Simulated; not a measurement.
# Structural relaxation of random alloy of the diamond Si-Ge line, x = 0.125 (64 atoms), part 2 of 3

How does random alloy of the diamond Si-Ge line, x = 0.125 (64 atoms) relax, and what do bonds, charges and levels look like afterwards?

Kohn-Sham DFT, PBE, PAW (set soft_2), plane waves.

The cell: 56 Si and 8 Ge. The host structure and its lattice constant were typed by rule, without a check against the phase diagram.

So far. Step 3 (Cell and atoms relaxed): The relaxation changed the energy by -10.9 meV/atom, and atoms moved by 0.042 Å r.m.s., 0.075 Å at most.

## 5. Single point at the relaxed geometry

One more single point at the end of the walk gives the fuller output and checks the residual forces.

Contents of input.yaml:

```yaml
crystal:
  lattice:
    - [11.00384, 0.00016, 0.00063]
    - [0.00016, 11.00243, -0.00143]
    - [0.00063, -0.00143, 11.00287]
  atoms:
    - { symbol: Si, position: [0.99826, 0.00075, 1.0e-05] }
    - { symbol: Si, position: [0.12453, 0.12463, 0.12325] }
    - { symbol: Si, position: [0.99799, 0.24747, 0.24731] }
    - { symbol: Ge, position: [0.12664, 0.37358, 0.37287] }
    [... 54 atom lines left out ...]
    - { symbol: Si, position: [0.50422, 0.75125, 0.74785] }
    - { symbol: Si, position: [0.62613, 0.87528, 0.87481] }
    - { symbol: Si, position: [0.74929, 0.50048, 0.75066] }
    - { symbol: Si, position: [0.87456, 0.62488, 0.87549] }
    - { symbol: Si, position: [0.75, 0.75056, 0.50004] }
    - { symbol: Si, position: [0.87492, 0.87538, 0.6248] }
kpoints:
  mp_grid: { grid: [2, 2, 2] }
hamiltonian:
  xc: pbe
scf:
  occupations: { method: fermi_dirac, width: 0.025 }
output:
  forces: true
  stress: true
  populations: true
  dos:
    method: { smearing: { sigma: 0.08 } }
    de: 0.05
    projected: { site_lists: { Ge: [Ge], Si: [Si] } }
  eigenvalues: true
  write_density: true
  write_potential: true
  volumetric_format: npy
```

Started as:

```
dft run input.yaml --threads 4 --pin off --max-ram 8192MiB --backend cpu --events-out ev --progress --plain --runs-dir out
```

Numbers of over 12 decimals in the logs are rounded to 6 here.

What it wrote:

```text
[...]
Crystal: 64 atoms, lattice volume = 1332.106 Å³
Basis set: ecut = 420 eV, 25967 PW (Γ), exchange–correlation on 150×150×150 points (8 copies of the dense FFT grid, shifted against one another)
Bands: 232, of which v1, the nominal top of the filled ones, is band 168 counted from 1 (167 counted from 0)
Symmetry: 1 space group operations
[...]
k-points: 8
[...]
SCF iter   1: F=—  HF=-69964.619205 eV  |F-HF|=—  |Δ(HF+E_count)|=         —  Δρ=1.24e-3  dr2=3.04e-2  ethr=1.77e-3  ⟨swp⟩=6.2  Hψ=8317  notcnv=0  defer=190
[...]
SCF iter   7: F=-69964.618958 eV  HF=-69964.618958 eV  |F-HF|=3.52e-8  |Δ(HF+E_count)|=   1.20e-6  Δρ=1.64e-6  dr2=4.44e-8  ethr=2.98e-11  ⟨swp⟩=19.5  Hψ=17237  notcnv=0
SCF 1 converged in 7 iterations: F = -69964.618958 eV  dr2 = 4.44e-8
[...]
SCF converged after 7 iterations
Free energy (F): -69964.618958 eV
[...]
Internal energy: -69964.618955 eV  (E = F + TS)
E sigma→0 (E₀):  -69964.618956 eV
Entropy (-TS):   -0.000003 eV (-0.000 meV/atom)
Fermi energy:    6.612969 eV
[...]
--- Forces (eV/Å), atoms counted from 1 ---
  atom   1  Si     0.00445798     0.00331663     0.00308805
  atom   2  Si     0.00427923    -0.00119372     0.00444837
  atom   3  Si    -0.00307479    -0.00025834    -0.00317179
  atom   4  Ge     0.00220536    -0.00053695     0.00035776
  atom   5  Si    -0.00213150    -0.00325534    -0.00730597
  atom   6  Ge     0.00122709    -0.00138908     0.00234513
  atom   7  Si    -0.00014852    -0.00297876     0.00031449
  atom   8  Si    -0.00771976    -0.00169521    -0.00005260
  atom   9  Si     0.00358378     0.00128330    -0.00395557
  atom  10  Si     0.00244204    -0.00219708    -0.00360854
  atom  11  Si     0.00197783    -0.00217380     0.00060500
  atom  12  Si     0.00293391     0.00752593     0.00146582
  atom  13  Ge    -0.00061742     0.00334933    -0.00185258
  atom  14  Si    -0.00188354    -0.00092356     0.00252697
[...]
atom  63  Si     0.00180263    -0.00068481     0.00303396
  atom  64  Si     0.00018688    -0.00436952     0.00074108
  max |Σ_I F_I| component: 2.51e-6 eV/Å
--- Stress (GPa, compression-positive) ---
       -0.007423       0.006589      -0.005074
        0.006589       0.000162       0.013303
       -0.005074       0.013303      -0.001967
  P = ⅓ Tr σ = -0.0031 GPa (-0.031 kbar)
--- Band table (eV; the first three rows and the last of 8) ---
[...]
--- Löwdin populations: 64 sites ---
  site symbol       q [e]
     0     Si      3.9665
     1     Si      3.9647
     2     Si      3.9444
[...]
63     Si      3.9620
  spilling = 0.006614 (of n_electrons = 336.000000)
```

Wall time 2 min (4 threads of Arm Neoverse V1, shared host); peak memory 6.6 GiB.

The run gave:

| Quantity | Value |
| --- | --- |
| free energy | -69964.6190 eV |
| free energy per atom | -1093.1972 eV/atom |
| SCF cycles | 7 |
| pressure | -0.003076 GPa |
| r.m.s. force component | 0.00319 eV/Å |
| longest force | 0.01162 eV/Å |
| Fermi energy | 6.613 eV |
| gap (highest filled to lowest empty level) | 0.5964 eV |
| spilling of the projection | 0.006614 |

Löwdin charges by element (they lack the spilled electrons, 0.035 e an atom on average):

```tsv
element	coordination	atoms	mean charge (e)	spread	least	most
Ge	all	8	-0.0353	0.0093	-0.0469	-0.0255
Si	all	56	0.0447	0.0119	0.0332	0.0744
```

Charge against the make-up of the first shell:

```tsv
Ge neighbours of Si	atoms	mean charge (e)
0	33	0.036
1	18	0.054
2	5	0.072
```

States in the cell by windows of 1 eV, zero at the Fermi level; the larger projections on atomic orbitals stand beside the total:

```tsv
from (eV)	to (eV)	total	Si p	Si s	Ge p
-18	-13	0.0	0.0	0.0	0.0
-13	-12	0.5	0.0	0.4	0.0
-12	-11	8.9	1.6	5.6	0.2
-11	-10	19.1	4.5	11.5	0.7
-10	-9	27.2	7.4	16.3	1.0
-9	-8	10.6	3.5	5.7	0.4
-8	-7	14.0	6.3	5.9	0.8
-7	-6	24.6	11.5	10.4	1.6
-6	-5	8.8	4.7	3.1	0.6
-5	-4	20.4	14.9	3.1	1.7
-4	-3	35.9	28.9	2.6	3.7
-3	-2	47.6	39.5	1.8	5.6
-2	-1	32.7	26.9	0.7	4.5
-1	0	5.6	4.5	0.0	1.0
0	1	7.5	3.9	1.9	0.4
1	2	35.0	17.8	8.5	2.1
2	3	42.3	23.4	7.4	3.0
```

Between -25 and -18 eV lie 80 more states.

The levels nearest the highest filled one (over half full), pooled over k-points and spins:

```tsv
level less the highest filled one (eV)	occupation
-0.259	2
-0.257	2
-0.250	2
-0.0049	2
-0.0027	2
0	2
0.596	0
0.597	0
0.606	0
0.651	0
0.653	0
0.661	0
```

Electrostatic potential energy in the ac plane at fractional y = 0.001, with atoms of Si and Ge within 0.2 Å of it. With pseudopotentials it is smooth inside the atoms' cores, unlike the true potential.

Ten even steps from '_' (-49 eV) to '@' (10 eV), each cell a mean:
```
__::**@@@@@@@@@@@@@@@@@@@@**::____==%%@@@@@@@@@@@@@@@@@@%%==__
++##%%@@@@@@@@@@@@@@@@@@@@%%##++**##@@@@@@@@@@@@@@@@@@@@@@%%**
@@@@@@@@@@@@@@@@@@@@@@@@@@@@@@@@@@@@@@@@@@@@@@@@@@@@@@@@@@@@@@
@@@@@@@@@@@@%%%%%%%%@@@@@@@@@@@@@@@@@@@@@@@@%%%%%%@@@@@@@@@@@@
@@@@@@@@@@%%++====++%%@@@@@@@@@@@@@@@@@@@@##==::==##@@@@@@@@@@
@@@@@@@@@@##==::::--**@@@@@@@@@@@@@@@@@@%%++______==%%@@@@@@@@
@@@@@@@@@@##==::::==##@@@@@@@@@@@@@@@@@@%%**..__..++%%@@@@@@@@
@@@@@@@@@@%%##****##%%@@@@@@@@@@@@@@@@@@@@%%**++**%%@@@@@@@@@@
@@@@@@@@@@@@@@@@@@@@@@@@@@@@@@@@@@@@@@@@@@@@@@@@@@@@@@@@@@@@@@
%%%%@@@@@@@@@@@@@@@@@@@@@@@@%%%%%%%%@@@@@@@@@@@@@@@@@@@@@@@@%%
::++##@@@@@@@@@@@@@@@@@@@@%%++::--**%%@@@@@@@@@@@@@@@@@@%%**--
__..**%%@@@@@@@@@@@@@@@@@@**..____::##@@@@@@@@@@@@@@@@@@%%--__
__::**@@@@@@@@@@@@@@@@@@@@##--____==##@@@@@@@@@@@@@@@@@@%%==__
++##%%@@@@@@@@@@@@@@@@@@@@%%##****##@@@@@@@@@@@@@@@@@@@@@@%%**
@@@@@@@@@@@@@@@@@@@@@@@@@@@@@@@@@@@@@@@@@@@@@@@@@@@@@@@@@@@@@@
@@@@@@@@@@@@%%%%%%%%@@@@@@@@@@@@@@@@@@@@@@@@%%%%%%@@@@@@@@@@@@
@@@@@@@@@@%%++----**%%@@@@@@@@@@@@@@@@@@@@##==::--##@@@@@@@@@@
@@@@@@@@@@##::____::##@@@@@@@@@@@@@@@@@@%%++______==%%@@@@@@@@
@@@@@@@@@@##--____--##@@@@@@@@@@@@@@@@@@%%**::__..++%%@@@@@@@@
@@@@@@@@@@%%##++++##%%@@@@@@@@@@@@@@@@@@@@%%##****%%@@@@@@@@@@
@@@@@@@@@@@@@@@@@@@@@@@@@@@@@@@@@@@@@@@@@@@@@@@@@@@@@@@@@@@@@@
%%%%@@@@@@@@@@@@@@@@@@@@@@@@%%%%%%@@@@@@@@@@@@@@@@@@@@@@@@@@%%
::++%%@@@@@@@@@@@@@@@@@@@@%%++----**%%@@@@@@@@@@@@@@@@@@%%**--
__..**%%@@@@@@@@@@@@@@@@%%**..____--##@@@@@@@@@@@@@@@@@@##--__
```
Columns run along a (11.0 Å; values clipped at the 3rd and 97th percentile), rows up along c (11.0 Å). Atoms in or near the plane, at fractional coordinates: Si at (0.00, 0.00), Si at (0.25, 0.25), Si at (0.00, 0.50), Ge at (0.25, 0.75), Si at (0.50, 0.00), Si at (0.75, 0.25), Si at (0.50, 0.50), Si at (0.75, 0.75).

Valence density in the ac plane at fractional y = 0.001, with atoms of Si and Ge within 0.2 Å of it. It is the smooth field of the valence electrons, not physical close to the nuclei.

Ten steps, logarithmic in the rise over the least value, from '_' (0 e/Å³) to '@' (28 e/Å³), each cell a mean:
```
........________________......__......__________________......
........________________..............__________________......
......____________________..........____________________......
__________............__________________..............________
________....--++++--....________________..............________
________..::++@@@@**::..________________......__......________
________..::==%%%%++::..________________..............________
________....::----::....________________..............________
__________............____________________..........__________
........________________..............__________________......
........________________................________________......
__......________________......____......________________....__
__......________________................________________......
........________________..............__________________......
......____________________..........____________________......
__________..............________________..............________
________................________________..............________
________......____......________________......__......________
________................________________..............________
________................________________..............________
__________............____________________..........__________
........________________..............__________________......
........________________..............__________________......
__......________________......____....__________________....__
```
Columns run along a (11.0 Å), rows up along c (11.0 Å). Atoms in or near the plane, at fractional coordinates: Si at (0.00, 0.00), Si at (0.25, 0.25), Si at (0.00, 0.50), Ge at (0.25, 0.75), Si at (0.50, 0.00), Si at (0.75, 0.25), Si at (0.50, 0.50), Si at (0.75, 0.75).

Mean Löwdin charges: Ge -0.04, Si +0.04 e (they miss 0.66 % of the electrons, so they add up to more than the cell's charge). Charges this small depend on the projection, at times even in sign. The charge on Si changes by +0.018 e for each Ge neighbour that takes the place of another kind, on average. The largest share in the top eV of filled states is Si p (84 % of the projected weight), and in the lowest eV of empty states Si p (59 % of the projected weight).

A closer look about Si61, picked at random: 10 atoms, nearest first, numbered in the order of the input, with positions taken from that point.

```tsv
atom	x	y	z	distance (Å)	bonds	Löwdin charge (e)
Si61	0.00	0.00	0.00	0.00	4	0.04
Si44	-1.36	-1.38	1.37	2.37	4	0.03
Si48	1.35	-1.40	-1.35	2.37	4	0.05
Si58	-1.35	1.37	-1.39	2.38	4	0.04
Si62	1.38	1.37	1.37	2.38	4	0.04
Si39	0.04	-2.73	2.71	3.85	4	0.05
Si59	-2.70	2.76	-0.03	3.86	4	0.05
Ge25	2.72	0.02	-2.74	3.86	4	-0.03
Si49	-2.71	-0.03	2.76	3.87	4	0.05
Si43	-2.73	-2.75	0.00	3.88	4	0.04
```

The column of bonds counts only the pairs Si-Si within 2.77 Å, Si-Ge within 2.83 Å, Ge-Ge within 2.88 Å; other neighbours, such as metal atoms beside each other in a compound, aren't counted, and periodic images can show an atom twice.

## 6. Coarser k-mesh (Γ alone)

 Besides, the k-mesh goes from 2×2×2 to 1×1×1.

Changes to input.yaml since step 5:

```diff
@@ -8,3 +8,3 @@
 kpoints:
-  mp_grid: { grid: [2, 2, 2] }
+  mp_grid: { grid: [1, 1, 1] }
 hamiltonian:
@@ -22,4 +22 @@
   eigenvalues: true
-  write_density: true
-  write_potential: true
-  volumetric_format: npy
```

What it wrote:

```text
[...]
Crystal: 64 atoms, lattice volume = 1332.106 Å³
Basis set: ecut = 420 eV, 25967 PW (Γ), exchange–correlation on 150×150×150 points (8 copies of the dense FFT grid, shifted against one another)
Bands: 232, of which v1, the nominal top of the filled ones, is band 168 counted from 1 (167 counted from 0)
Symmetry: 1 space group operations
[...]
k-points: 1
[...]
SCF iter   1: F=—  HF=-69957.933396 eV  |F-HF|=—  |Δ(HF+E_count)|=         —  Δρ=1.89e-3  dr2=8.38e-2  ethr=1.77e-3  ⟨swp⟩=7.0  Hψ=1114  notcnv=0  defer=20
[...]
SCF iter   7: F=—  HF=-69957.913940 eV  |F-HF|=—  |Δ(HF+E_count)|=   1.77e-6  Δρ=3.19e-6  dr2=1.14e-7  ethr=2.98e-11  ⟨swp⟩=21.0  Hψ=1535  notcnv=0
SCF iter   8: F=-69957.913940 eV  HF=-69957.913940 eV  |F-HF|=7.83e-9  |Δ(HF+E_count)|=   5.60e-8  Δρ=1.01e-6  dr2=1.19e-8  ethr=2.98e-11  ⟨swp⟩=4.0  Hψ=734  notcnv=0
SCF 1 converged in 8 iterations: F = -69957.913940 eV  dr2 = 1.19e-8
[...]
SCF converged after 8 iterations
Free energy (F): -69957.913940 eV
[...]
Internal energy: -69957.913934 eV  (E = F + TS)
E sigma→0 (E₀):  -69957.913937 eV
Entropy (-TS):   -0.000007 eV (-0.000 meV/atom)
Fermi energy:    6.695416 eV
[...]
Σ components = -69957.913940   (vs F -69957.913940, Δ=0.00e0)
--- Forces (eV/Å), atoms counted from 1 ---
  atom   1  Si     0.00025404    -0.00928766     0.00488324
  atom   2  Si    -0.00989391    -0.00865409     0.00837943
  atom   3  Si     0.01560723     0.01764526     0.00278460
  atom   4  Ge    -0.01573903     0.00879537     0.01214498
[...]
atom  64  Si     0.00213748    -0.00617400     0.00556607
  max |Σ_I F_I| component: 2.87e-6 eV/Å
--- Stress (GPa, compression-positive) ---
        0.665536       0.007723      -0.005941
        0.007723       0.674065       0.014406
       -0.005941       0.014406       0.669711
  P = ⅓ Tr σ = 0.6698 GPa (6.698 kbar)
--- Band table (eV) ---
[...]
--- Löwdin populations: 64 sites ---
  site symbol       q [e]
     0     Si      3.9673
     1     Si      3.9652
     2     Si      3.9422
[...]
63     Si      3.9608
  spilling = 0.006493 (of n_electrons = 336.000000)
```

It took 15 s on 4 threads; peak memory 1.2 GiB.

Geometry and reference: those of the single point at the relaxed geometry.

Forces differ from those of the single point at the relaxed geometry by 9.9 meV/Å r.m.s.; the energy by +105 meV/atom, the pressure by +0.67 GPa and the gap by +0.059 eV.

(Continued in part 3 of 3.)

[Logs are printed without paths, hosts, clocks, repeated set-up lines and the standing remarks that a program may print on its own settings, such as how far it seeks lower states.]

[Hosts, paths, dates, database ids (printed as entryN), source tags and the programs' standing remarks are cut or masked in the printed files.]
